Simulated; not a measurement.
Localised basis functions on random wurtzite alloy of AlN and GaN (72 atoms). The cell holds 72 atoms: 22 Ga, 36 N and 14 Al. Its edges and angles: a = 9.477 Å, b = 9.477 Å, c = 10.212 Å, α = 90.0°, β = 90.0°, γ = 120.0°. It derives from AlN (wurtzite) and GaN, repeated 3×3×2. wurtzite AlN, 3 x 3 x 2 conventional cells, 22 of 36 Al sites given to Ga at random (x = 0.611), lattice by Vegard's rule (a = 3.159 A, c = 5.106 A); not relaxed, displaced by a Gaussian of 0.02 A. The calculation used Kohn-Sham DFT, PBE, PAW (set soft_2), plane waves (and 2 further levels or steps), with cutoff 420 eV, 1×1×1 k-mesh, Gaussian occupations, smearing width 0.025 eV in one of its runs. The free energy per atom is -1453.1492 eV/atom and the density is 5.05 g/cm³. The pressure is 5.704 GPa. The r.m.s. force component is 0.6079 eV/Å and the spacing of highest filled and lowest empty level is 2.67 eV. The wall time of the 4 DFT runs is 17 min. It took 5 runs, 17 min in all on 4 threads of Arm Neoverse V1, shared host (the runs of this entry). Against plane waves at 420 eV, the forces differ by 0.53 meV/Å (0.088 %) with support functions medium. At 72 atoms the fastest of the runs at a preset level, support functions low, takes roughly 11 times the time of plane waves (whose run also made extra analyses, so the like-for-like ratio is larger), in 13 SCF cycles against 8. One k-point samples the zone, so gaps and level spacings can miss the band edges. The geometry was built by rule, was displaced at random and isn't relaxed at this level: its force components are 0.61 eV/Å r.m.s. The host structure and its lattice constant were typed by rule, without a check against the phase diagram.

[Hosts, paths, dates, database ids (printed as entryN), source tags and the programs' standing remarks are cut or masked in the printed files.]
